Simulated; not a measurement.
# λ, α²F and ρ(T) of BaGaNi in the AlB2 type

The plan: relax BaGaNi in the AlB2 type, check its phonons, and, if the lattice is stable, compute its Eliashberg function and ρ(T).

Main program and level: unnamed code; DFT PBEsol, scalar-relativistic, plane waves, PAW; PAW set soft_1.

The structure was built from a prototype and need not be the compound's stable phase.

## Step 1: Set-up

Symmetry: P-6m2, No. 187, hexagonal system. Conventional cell: a = 4.689 Å, b = 4.689 Å, c = 4.924 Å, α = 90.00°, β = 90.00°, γ = 120.00°. Nearest to Ba lie 6 Ga at 3.66 Å and 6 Ni at 3.66 Å. Ga has 3 Ni at 2.71 Å and 6 Ba at 3.66 Å nearest. Nearest to Ni lie 3 Ga at 2.71 Å and 6 Ba at 3.66 Å. Farther neighbours are not listed.

## Step 2: Rough relaxation

The start is far from rest, so a relaxation with loose thresholds does the first part.

Contents of input.yaml:

```yaml
crystal:
  lattice:
    - [4.68915, 0.0, 0.0]
    - [-2.34457, 4.06092, 0.0]
    - [0.0, 0.0, 4.92361]
  atoms:
    - { symbol: Ba, position: [0.0, 0.0, 0.0] }
    - { symbol: Ga, position: [0.33333333, 0.66666667, 0.5] }
    - { symbol: Ni, position: [0.66666667, 0.33333333, 0.5] }
kpoints:
  mp_grid: { grid: [6, 6, 4] }
hamiltonian:
  xc: pbesol
  pseudopotentials: { kind: paw, paw: { folder: soft_1 }, xc_functional: pbe }
scf:
  occupations: { method: gaussian, width: 0.1 }
output:
  forces: true
  stress: true
  eigenvalues: true
relax:
  adjacent_minimum: "off"
  f_tol: 0.05
  max_steps: 80
  cell: { stress_tol: 0.5 }
```

On the command line:

```console
$ dft run input.yaml --threads 4 --pin off --max-ram 12288MiB --backend cpu --events-out ev --progress --plain --runs-dir out
```

Numbers of over 12 decimals in the logs are rounded to 6 here.

The program printed:

```text
The last accepted step is kept in <dir> (removed where the run ends without a failure and the disk answers)
Engine: dft, aarch64-unknown-linux-gnu
Pseudopotentials: kind: paw
Pseudopotential: Ba, paw, valence charge 10, recommended cutoff 420 eV (normal), soft_1/Ba.paw
Pseudopotential: Ga, paw, valence charge 13, recommended cutoff 420 eV (normal), soft_1/Ga.paw
Pseudopotential: Ni, paw, valence charge 18, recommended cutoff 420 eV (normal), soft_1/Ni.paw
Functional definition: PBEsol
  exchange = pbesol_x
  correlation = pbesol_c
Crystal: 3 atoms, lattice volume = 93.757 Å³
Basis set: ecut = 420 eV, 1847 PW (Γ), exchange–correlation on 64×64×72 points (8 copies of the dense FFT grid, shifted against one another)
Bands: 25, of which v1, the nominal top of the filled ones, is band 21 counted from 1 (20 counted from 0)
Symmetry: 12 space group operations
Space group: P-6m2 (ITA 187), of the structure as read, at distance tolerance 4.5e-5 Å
k-points: 21 of 144 (time reversal used)
Non-local potential: Ba, projectors of the file, l = 0: 3, l = 1: 2, l = 2: 2, l = 3: 2
Non-local potential: Ga, projectors of the file, l = 0: 2, l = 1: 2, l = 2: 3, l = 3: 1
Non-local potential: Ni, projectors of the file, l = 0: 3, l = 1: 2, l = 2: 3, l = 3: 1
PAW form: soft (Blöchl's): semilocal exchange-correlation on the pseudo side does not see the compensation charge
PAW frozen core: Ba, regenerated for the run's functional, and the local potential with it (the file was generated under x = pbe(κ = 0.804, μ = 0.219515), c = pbe(β = 0.066725))
PAW frozen core: Ga, regenerated for the run's functional, and the local potential with it (the file was generated under x = pbe(κ = 0.804, μ = 0.219515), c = pbe(β = 0.066725))
PAW frozen core: Ni, regenerated for the run's functional, and the local potential with it (the file was generated under x = pbe(κ = 0.804, μ = 0.219515), c = pbe(β = 0.066725))
PAW one-centre angular grid: Ba, 194 points (default); XC on 64 Gauss nodes
PAW one-centre angular grid: Ga, 590 points (default); XC on 64 Gauss nodes
PAW one-centre angular grid: Ni, 590 points (default); XC on 64 Gauss nodes
Initial density: superposition of atomic densities (chi_scale 0.1, normalization cell, long waves kept (reshape's long-wave potential 0.00 eV rms))
Initial wavefunctions: pseudopotential atomic-orbital guess
Functional: x = pbesol(κ = 0.804, μ = 0.123457), c = pbesol(β = 0.046)
SCF iter   1: F=—  HF=-15411.335427 eV  |F-HF|=—  |Δ(HF+E_count)|=         —  Δρ=2.66e-2  dr2=1.20e0  ethr=3.10e-3  ⟨swp⟩=8.0  Hψ=2698  notcnv=0
preconditioner: auto → Kerker (q_TF=auto, 2.377 Å⁻¹)  [metal: Δε(μ)=0.052 eV  Ē_g=9.280 eV  σ=0.100 eV  W_gap=0.29  n_scr=20 (ndim 8)  ℏωp=21.4 eV  f_vac=0.000  D(μ)=3.33/eV (n_scr^D=20)]
SCF iter   2: F=—  HF=-15411.031244 eV  |F-HF|=—  |Δ(HF+E_count)|=   3.04e-1  Δρ=1.48e-2  dr2=4.05e-1  ethr=2.93e-3  ⟨swp⟩=3.0  Hψ=1077  notcnv=0  defer=7
SCF iter   3: F=—  HF=-15410.930639 eV  |F-HF|=—  |Δ(HF+E_count)|=   1.01e-1  Δρ=9.87e-3  dr2=1.67e-1  ethr=9.89e-4  ⟨swp⟩=3.0  Hψ=1021  notcnv=0  defer=7
SCF iter   4: F=—  HF=-15410.882459 eV  |F-HF|=—  |Δ(HF+E_count)|=   4.82e-2  Δρ=3.28e-3  dr2=1.35e-2  ethr=4.07e-4  ⟨swp⟩=3.0  Hψ=972  notcnv=0  defer=7
SCF iter   5: F=—  HF=-15410.880789 eV  |F-HF|=—  |Δ(HF+E_count)|=   1.67e-3  Δρ=1.17e-3  dr2=2.18e-3  ethr=3.30e-5  ⟨swp⟩=2.4  Hψ=1005  notcnv=0  defer=6
SCF iter   6: F=—  HF=-15410.880776 eV  |F-HF|=—  |Δ(HF+E_count)|=   1.32e-5  Δρ=7.13e-4  dr2=5.18e-4  ethr=5.31e-6  ⟨swp⟩=2.9  Hψ=934  notcnv=0  defer=6
SCF iter   7: F=—  HF=-15410.880759 eV  |F-HF|=—  |Δ(HF+E_count)|=   1.64e-5  Δρ=4.08e-4  dr2=1.56e-4  ethr=1.26e-6  ⟨swp⟩=2.3  Hψ=661  notcnv=0  defer=6
SCF iter   8: F=—  HF=-15410.880753 eV  |F-HF|=—  |Δ(HF+E_count)|=   6.65e-6  Δρ=5.48e-5  dr2=8.08e-6  ethr=3.80e-7  ⟨swp⟩=1.0  Hψ=518  notcnv=0  defer=6
SCF iter   9: F=—  HF=-15410.880769 eV  |F-HF|=—  |Δ(HF+E_count)|=   1.66e-5  Δρ=2.63e-5  dr2=1.07e-6  ethr=1.97e-8  ⟨swp⟩=2.0  Hψ=813  notcnv=0  defer=6
SCF iter  10: F=—  HF=-15410.880769 eV  |F-HF|=—  |Δ(HF+E_count)|=   9.95e-8  Δρ=1.54e-5  dr2=2.12e-7  ethr=2.60e-9  ⟨swp⟩=2.1  Hψ=729  notcnv=0  defer=6
SCF iter  11: F=-15410.880769 eV  HF=-15410.880769 eV  |F-HF|=2.99e-8  |Δ(HF+E_count)|=   3.34e-8  Δρ=5.78e-6  dr2=2.14e-8  ethr=2.44e-10  ⟨swp⟩=6.9  Hψ=2347  notcnv=0
SCF 1 converged in 11 iterations: F = -15410.880769 eV  dr2 = 2.14e-8
  greatest PAW one-centre occupation: 1.001 electrons in one spin orbital (limit 2), on the Ni atom at site 2 (counted from 0), in its partial waves of l = 1
relax step   1: F+E_penalty+E_count = -15410.88076927 eV  Δ(F+E_penalty+E_count) = +0.000e0 eV  max|allowed force component| = 5.937e-17 eV/Å  Δτ_max = 0.0000 Å  P = -8.094 GPa  Ω = 93.757 Å³  (11 SCF iters, dr2 threshold 1.00e-7 eV, accepted)
Crystal: 3 atoms, lattice volume = 82.632 Å³
Basis set: ecut = 420 eV, 1619 PW (Γ), exchange–correlation on 64×64×72 points (8 copies of the dense FFT grid, shifted against one another)
Initial density: handed on by an earlier stage of this run
Initial wavefunctions: those handed on with the density
iter 1 solved again at ethr=5.53e-4 eV; its pass at ethr=3.10e-3 eV (dr2=2.27e-1 eV) is discarded
SCF iter   1: F=—  HF=-15411.423831 eV  |F-HF|=—  |Δ(HF+E_count)|=         —  Δρ=1.89e-2  dr2=2.28e-1  ethr=5.53e-4  ⟨swp⟩=1.0  Hψ=3424  notcnv=0
preconditioner: auto → Kerker (q_TF=auto, 2.428 Å⁻¹)  [metal: Δε(μ)=0.085 eV  Ē_g=10.192 eV  σ=0.100 eV  W_gap=0.40  n_scr=20 (ndim 8)  ℏωp=22.7 eV  f_vac=0.000  D(μ)=2.59/eV (n_scr^D=20)]
SCF iter   2: F=—  HF=-15411.408720 eV  |F-HF|=—  |Δ(HF+E_count)|=   1.51e-2  Δρ=6.26e-3  dr2=2.89e-2  ethr=5.53e-4  ⟨swp⟩=2.0  Hψ=600  notcnv=0
SCF iter   3: F=—  HF=-15411.406425 eV  |F-HF|=—  |Δ(HF+E_count)|=   2.30e-3  Δρ=1.11e-3  dr2=1.57e-3  ethr=7.05e-5  ⟨swp⟩=1.0  Hψ=540  notcnv=0
SCF iter   4: F=—  HF=-15411.406212 eV  |F-HF|=—  |Δ(HF+E_count)|=   2.13e-4  Δρ=6.38e-4  dr2=3.51e-4  ethr=3.84e-6  ⟨swp⟩=2.0  Hψ=822  notcnv=0
SCF iter   5: F=—  HF=-15411.406181 eV  |F-HF|=—  |Δ(HF+E_count)|=   3.11e-5  Δρ=3.99e-4  dr2=1.54e-4  ethr=8.56e-7  ⟨swp⟩=2.0  Hψ=806  notcnv=0
SCF iter   6: F=—  HF=-15411.406192 eV  |F-HF|=—  |Δ(HF+E_count)|=   1.07e-5  Δρ=6.17e-5  dr2=5.54e-6  ethr=3.77e-7  ⟨swp⟩=2.4  Hψ=731  notcnv=0
SCF iter   7: F=—  HF=-15411.406192 eV  |F-HF|=—  |Δ(HF+E_count)|=   3.50e-7  Δρ=2.00e-5  dr2=7.06e-7  ethr=1.35e-8  ⟨swp⟩=2.2  Hψ=798  notcnv=0
SCF iter   8: F=-15411.406192 eV  HF=-15411.406192 eV  |F-HF|=7.30e-8  |Δ(HF+E_count)|=   8.15e-8  Δρ=1.12e-5  dr2=1.31e-7  ethr=7.32e-10  ⟨swp⟩=6.1  Hψ=2509  notcnv=0
SCF 2 converged in 8 iterations: F = -15411.406192 eV  dr2 = 1.31e-7
relax step   2: F+E_penalty+E_count = -15411.40619176 eV  Δ(F+E_penalty+E_count) = -5.254e-1 eV  max|allowed force component| = 4.202e-17 eV/Å  Δτ_max = 0.0000 Å  P = -5.721 GPa  Ω = 82.632 Å³  energy of the carried Pulay correction = +1.427e-3 eV  (8 SCF iters, dr2 threshold 3.00e-7 eV, accepted)
Crystal: 3 atoms, lattice volume = 72.588 Å³
Basis set: ecut = 420 eV, 1413 PW (Γ), exchange–correlation on 64×64×72 points (8 copies of the dense FFT grid, shifted against one another)
iter 1 solved again at ethr=4.95e-4 eV; its pass at ethr=3.10e-3 eV (dr2=2.03e-1 eV) is discarded
SCF iter   1: F=—  HF=-15411.663032 eV  |F-HF|=—  |Δ(HF+E_count)|=         —  Δρ=1.93e-2  dr2=2.02e-1  ethr=4.95e-4  ⟨swp⟩=1.0  Hψ=3608  notcnv=0
preconditioner: auto → Kerker (q_TF=auto, 2.481 Å⁻¹)  [metal: Δε(μ)=0.045 eV  Ē_g=10.423 eV  σ=0.100 eV  W_gap=0.24  n_scr=20 (ndim 8)  ℏωp=24.3 eV  f_vac=0.000  D(μ)=2.46/eV (n_scr^D=20)]
SCF iter   2: F=—  HF=-15411.648107 eV  |F-HF|=—  |Δ(HF+E_count)|=   1.49e-2  Δρ=5.75e-3  dr2=2.12e-2  ethr=4.93e-4  ⟨swp⟩=2.0  Hψ=610  notcnv=0
SCF iter   3: F=—  HF=-15411.645891 eV  |F-HF|=—  |Δ(HF+E_count)|=   2.22e-3  Δρ=1.26e-3  dr2=1.37e-3  ethr=5.17e-5  ⟨swp⟩=2.0  Hψ=834  notcnv=0
SCF iter   4: F=—  HF=-15411.645717 eV  |F-HF|=—  |Δ(HF+E_count)|=   1.74e-4  Δρ=6.22e-4  dr2=2.25e-4  ethr=3.34e-6  ⟨swp⟩=2.0  Hψ=836  notcnv=0
SCF iter   5: F=—  HF=-15411.645737 eV  |F-HF|=—  |Δ(HF+E_count)|=   2.00e-5  Δρ=4.58e-4  dr2=1.46e-4  ethr=5.48e-7  ⟨swp⟩=2.0  Hψ=887  notcnv=0
SCF iter   6: F=—  HF=-15411.645722 eV  |F-HF|=—  |Δ(HF+E_count)|=   1.50e-5  Δρ=5.19e-5  dr2=2.73e-6  ethr=3.57e-7  ⟨swp⟩=2.7  Hψ=840  notcnv=0
SCF iter   7: F=—  HF=-15411.645723 eV  |F-HF|=—  |Δ(HF+E_count)|=   6.24e-7  Δρ=2.31e-5  dr2=4.60e-7  ethr=7.32e-10  ⟨swp⟩=8.0  Hψ=3044  notcnv=0
SCF iter   8: F=-15411.645723 eV  HF=-15411.645723 eV  |F-HF|=1.15e-8  |Δ(HF+E_count)|=   1.36e-8  Δρ=6.02e-6  dr2=3.55e-8  ethr=7.32e-10  ⟨swp⟩=5.2  Hψ=2119  notcnv=0
SCF 3 converged in 8 iterations: F = -15411.645723 eV  dr2 = 3.55e-8
relax step   3: F+E_penalty+E_count = -15411.64572279 eV  Δ(F+E_penalty+E_count) = -2.395e-1 eV  max|allowed force component| = 3.161e-17 eV/Å  Δτ_max = 0.0000 Å  P = -0.635 GPa  Ω = 72.588 Å³  energy of the carried Pulay correction = +2.879e-3 eV  (8 SCF iters, dr2 threshold 3.00e-7 eV, accepted)
[...]
relax step   4: F+E_penalty+E_count = -15411.64791113 eV  Δ(F+E_penalty+E_count) = -2.188e-3 eV  max|allowed force component| = 8.018e-17 eV/Å  Δτ_max = 0.0000 Å  P = +0.216 GPa  Ω = 71.531 Å³  energy of the carried Pulay correction = +3.044e-3 eV  (8 SCF iters, dr2 threshold 3.00e-7 eV, accepted)
Basis set: ecut = 420 eV, 1401 PW (Γ), exchange–correlation on 60×60×64 points (8 copies of the dense FFT grid, shifted against one another)
Initial wavefunctions: pseudopotential atomic-orbital guess (no wavefunctions were taken with the density)
iter 1 solved again at ethr=4.01e-6 eV; its pass at ethr=3.10e-3 eV (dr2=1.64e-3 eV) is discarded
SCF iter   1: F=—  HF=-15411.644834 eV  |F-HF|=—  |Δ(HF+E_count)|=         —  Δρ=3.13e-4  dr2=2.32e-5  ethr=4.01e-6  ⟨swp⟩=2.0  Hψ=3652  notcnv=0
preconditioner: auto → Kerker (q_TF=auto, 2.487 Å⁻¹)  [metal: Δε(μ)=0.077 eV  Ē_g=10.562 eV  σ=0.100 eV  W_gap=0.39  n_scr=20 (ndim 8)  ℏωp=24.4 eV  f_vac=0.000  D(μ)=2.27/eV (n_scr^D=20)]
SCF iter   2: F=—  HF=-15411.644841 eV  |F-HF|=—  |Δ(HF+E_count)|=   6.91e-6  Δρ=3.07e-4  dr2=3.39e-5  ethr=5.65e-8  ⟨swp⟩=2.0  Hψ=952  notcnv=0
SCF iter   3: F=—  HF=-15411.644818 eV  |F-HF|=—  |Δ(HF+E_count)|=   2.29e-5  Δρ=7.62e-5  dr2=1.81e-6  ethr=5.65e-8  ⟨swp⟩=2.0  Hψ=803  notcnv=0
SCF iter   4: F=—  HF=-15411.644825 eV  |F-HF|=—  |Δ(HF+E_count)|=   6.87e-6  Δρ=3.17e-5  dr2=4.90e-7  ethr=4.42e-9  ⟨swp⟩=2.2  Hψ=854  notcnv=0
SCF iter   5: F=—  HF=-15411.644825 eV  |F-HF|=—  |Δ(HF+E_count)|=   1.03e-7  Δρ=1.31e-5  dr2=1.11e-7  ethr=1.19e-9  ⟨swp⟩=2.0  Hψ=630  notcnv=0
SCF iter   6: F=—  HF=-15411.644825 eV  |F-HF|=—  |Δ(HF+E_count)|=   2.08e-8  Δρ=3.97e-6  dr2=1.32e-8  ethr=2.70e-10  ⟨swp⟩=2.1  Hψ=844  notcnv=0
SCF iter   7: F=-15411.644825 eV  HF=-15411.644825 eV  |F-HF|=2.91e-11  |Δ(HF+E_count)|=  2.95e-10  Δρ=6.70e-7  dr2=2.59e-10  ethr=7.32e-12  ⟨swp⟩=4.4  Hψ=1986  notcnv=0
SCF 5 converged in 7 iterations: F = -15411.644825 eV  dr2 = 2.59e-10
relax step   5: F+E_penalty+E_count = -15411.64482505 eV  Δ(F+E_penalty+E_count) = +3.086e-3 eV  max|allowed force component| = 5.705e-17 eV/Å  Δτ_max = 0.0000 Å  P = +0.207 GPa  Ω = 71.531 Å³  stress off target by 2.55e-1 GPa  SCF on the basis re-selected at this cell (its energy is not comparable with the rows above)  (7 SCF iters)
basis re-selected at this cell: Δ(F+E_penalty+E_count) = +3.086e-3 eV, ΔP = -0.009 GPa vs the last step (what re-selecting the basis moved, of the pressure what is left beyond the Pulay correction that the steps carried, after the strain that the cell walked since its last selection, with what the two solves' SCF thresholds leave and, on support functions, any second-order correction that the steps lacked; it is no measure of the basis error at this ecutwfc). The dense FFT grid was sized anew with the basis: this SCF ran on 30×30×32 points, the steps before it on 32×32×36, so part of this shift can come from that change (see relax.cell in the input reference). [rest of the remark cut]
SCF converged after 7 iterations
Free energy (F): -15411.644825 eV
Harris-Foulkes:  -15411.644825 eV  (|F-HF|=2.91e-11)
Internal energy: -15411.633487 eV  (E = F + TS)
E sigma→0 (E₀):  -15411.639156 eV
Entropy (-TS):   -0.011338 eV (-3.779 meV/atom)
Fermi energy:    10.313468 eV
--- Per-component energies (eV) ---
  E_band       = -468.128700
  E_kinetic    = 614.404709
  E_local      = -6350.895198  (includes V_loc(G=0)·N_el)
  E_nonlocal   = -112.823392
  E_hartree    = 3378.941290
  E_xc         = -371.513693
  E_vxc        = -329.449795  (∫ρ·V_xc dr)
  E_paw        = -8684.368917  (= ΣΔE_a)
  E_vpaw       = -1047.248223  (= ΣTr[D̂ρ^β])
  E_aug_tail   = 0.000717  (compensation charges beyond the density's cutoff)
  E_ewald      = -3886.590708
  E_core_change = 1.211706  (= ΣΔE_core)
  E_smearing   = -0.011338  (= −TS)
  E_closure    = 0.000000  (closes the sum)
  Σ components = -15411.644825   (vs F -15411.644825, Δ=0.00e0)
--- Forces (eV/Å), atoms counted from 1 ---
  atom   1  Ba     0.00000000    -0.00000000     0.00000000
  atom   2  Ga    -0.00000000     0.00000000    -0.00000000
  atom   3  Ni    -0.00000000    -0.00000000    -0.00000000
  max |Σ_I F_I| component: 1.06e-16 eV/Å
--- Stress (GPa, compression-positive) ---
        0.254656       0.000000       0.000000
        0.000000       0.254656      -0.000000
        0.000000      -0.000000       0.112535
  P = ⅓ Tr σ = 0.2073 GPa (2.073 kbar)
--- Band table (eV; the first three rows and the last of 21) ---
  k-point 0: bands = [... 17 lower, 8.9648, 8.9648, 11.1336, 11.2229, 11.6989, 11.6989, 13.9081, 15.1498]
  k-point 1: bands = [... 17 lower, 8.9438, 8.9438, 9.5622, 12.1214, 12.1214, 12.6361, 14.1558, 14.1558]
  k-point 2: bands = [... 17 lower, 8.9039, 8.9039, 9.1460, 13.2321, 13.2321, 13.4212, 13.4212, 13.7366]
  k-point 20: bands = [... 17 lower, 8.9245, 9.0487, 9.2435, 10.1131, 10.6504, 11.4436, 15.4714, 15.9034]
--- Relaxed structure (4 steps of the walk, 4 accepted, 1 SCFs on fresh bases) ---
  F+E_penalty+E_count = -15411.64482505 eV   max|allowed force component| = 5.705e-17 eV/Å   (the final SCF, on the basis selected at the relaxed cell)
  cell:  # Å, volume = 71.5310 Å³
    - [4.196333, -2.583362579511367e-6, 1.3225983825278557e-17]
    - [-2.098164, 3.634132, -6.612984861260699e-18]
    - [1.3887295235406278e-17, 0.0, 4.690553]
  atoms:
    - { symbol: Ba, position: [0, 0, 0] }
    - { symbol: Ga, position: [0.333333, 0.666667, 0.500000] }
    - { symbol: Ni, position: [0.666667, 0.333333, 0.500000] }
```

Wall time 9.4 s (4 threads of Arm Neoverse V1, shared host); peak memory 0.42 GiB; 35 s of CPU time.

This run has no spin polarisation, although Ni can carry a moment.

The steps of the relaxation:

| step | energy less that of the first step (eV) | largest force component (eV/Å) | pressure (GPa) | volume (Å³) |
| --- | --- | --- | --- | --- |
| 1 | 0.0000 | 0.0000 | -8.09 | 93.76 |
| 2 | -0.5254 | 0.0000 | -5.72 | 82.63 |
| 3 | -0.7650 | 0.0000 | -0.63 | 72.59 |
| 4 | -0.7671 | 0.0000 | 0.22 | 71.53 |
| 5* | -0.7641 | 0.0000 | 0.21 | 71.53 |

Relaxation steps marked * repeat the geometry before them on a plane-wave basis chosen anew for their cell, so energy and pressure can jump there.

The run keeps the 12 symmetry operations that it works with, so distortions that break them were not tested.

```csv
"conventional cell, symmetrised",before,after,change
a (Å),4.689,4.196,-10.5 %
b (Å),4.689,4.196,-10.5 %
c (Å),4.924,4.691,-4.7 %
volume (Å³/atom),31.25,23.84,-23.7 %
```

The relaxed structure:

```xyz
3
Lattice="4.1963 0.0000 0.0000 -2.0982 3.6341 0.0000 0.0000 0.0000 4.6906" Properties=species:S:1:pos:R:3 pbc="T T T"
Ba    0.0000    0.0000    0.0000
Ga    0.0000    2.4228    2.3453
Ni    2.0982    1.2114    2.3453
```

This step gave:

```yaml
pressure: 0.2073 GPa
volume_per_atom: 23.84 Å³/atom
metallic_on_mesh: yes
gap_on_the_k_mesh: 0 eV
```

The largest force is now zero by symmetry and the largest stress component 0.25 GPa.

## Step 3: Relaxing cell and atoms

Lattice constant and positions set the bands and the force constants, so the cell is relaxed first.

input.yaml, the sections that differ from step 2:

```yaml
crystal:
  lattice:
    - [4.1963330682, -2.5834e-06, 0.0]
    - [-2.0981642968, 3.6341323315, 0.0]
    - [0.0, 0.0, 4.6905525898]
  atoms:
    - { symbol: Ba, position: [0.0, 0.0, 0.0] }
    - { symbol: Ga, position: [0.3333333333, 0.6666666667, 0.5] }
    - { symbol: Ni, position: [0.6666666667, 0.3333333333, 0.5] }
kpoints:
  mp_grid: { grid: [9, 9, 6] }
relax:
  adjacent_minimum: "off"
  f_tol: 0.005
  max_steps: 80
  cell: { stress_tol: 0.05 }
# hamiltonian, scf, output: as in step 2
```

The program printed:

```text
[the first part of the log is left out]
  E_paw        = -8684.476965  (= ΣΔE_a)
  E_vpaw       = -1047.462117  (= ΣTr[D̂ρ^β])
  E_aug_tail   = 0.000703  (compensation charges beyond the density's cutoff)
  E_ewald      = -3854.418392
  E_core_change = 1.211706  (= ΣΔE_core)
  E_smearing   = -0.010769  (= −TS)
  E_closure    = 0.000000  (closes the sum)
  Σ components = -15411.625560   (vs F -15411.625560, Δ=0.00e0)
[...]
--- Stress (GPa, compression-positive) ---
        0.036932      -0.000000      -0.000000
       -0.000000       0.036932      -0.000000
       -0.000000       0.000000       0.022589
  P = ⅓ Tr σ = 0.0322 GPa (0.322 kbar)
--- Band table (eV; the first three rows and the last of 48) ---
[...]
--- Relaxed structure (3 steps of the walk, 3 accepted, 1 SCFs on fresh bases) ---
[...]
cell:  # Å, volume = 72.1864 Å³
    - [4.175903, -2.57082843602908e-6, 0.0]
    - [-2.087949, 3.616440, 0.0]
    - [0.0, 0.0, 4.779956]
  atoms:
    - { symbol: Ba, position: [0, 0, 0.0] }
    - { symbol: Ga, position: [0.333333, 0.666667, 0.500000] }
    - { symbol: Ni, position: [0.666667, 0.333333, 0.500000] }
```

It took 12 s on 4 threads; peak memory 0.42 GiB; 44 s of CPU time.

Step by step:

| step | energy less that of the first step (eV) | largest force component (eV/Å) | pressure (GPa) | volume (Å³) |
| --- | --- | --- | --- | --- |
| 1 | 0.0000 | 0.0000 | 0.28 | 71.53 |
| 2 | -0.0033 | 0.0000 | -0.09 | 72.22 |
| 3 | -0.0041 | 0.0000 | 0.03 | 72.19 |
| 4 | -0.0042 | 0.0000 | 0.03 | 72.19 |

The log counts 1 steps on a newly chosen plane-wave basis, not all of them marked here; energy and pressure can jump at such steps.

```
conventional cell, symmetrised  before  after  change
                         a (Å)   4.196  4.176  -0.5 %
                         b (Å)   4.196  4.176  -0.5 %
                         c (Å)   4.691  4.780  +1.9 %
              volume (Å³/atom)   23.84  24.06  +0.9 %
```

Final coordinates:

```cif
data_structure
_symmetry_space_group_name_H-M 'P 1'
_symmetry_Int_Tables_number 1
_cell_length_a 4.1759
_cell_length_b 4.1759
_cell_length_c 4.7800
_cell_angle_alpha 90.000
_cell_angle_beta 90.000
_cell_angle_gamma 120.000
_cell_volume 72.19
loop_
_atom_site_label
_atom_site_type_symbol
_atom_site_fract_x
_atom_site_fract_y
_atom_site_fract_z
_atom_site_occupancy
Ba1 Ba 0.00000 0.00000 0.00000 1
Ga2 Ga 0.33333 0.66667 0.50000 1
Ni3 Ni 0.66667 0.33333 0.50000 1
```

Numbers from this step:

```
pressure        : 0.03215 GPa
volume per atom : 24.06 Å³/atom
```

The largest force is now zero by symmetry and the largest stress component 0.037 GPa.

[end of part 1 of 4]

[Logs are printed without paths, hosts, clocks, repeated set-up lines and the standing remarks that a program may print on its own settings, such as how far it seeks lower states.]

[Hosts, paths, dates, database ids (printed as entryN), source tags and the programs' standing remarks are cut or masked in the printed files.]
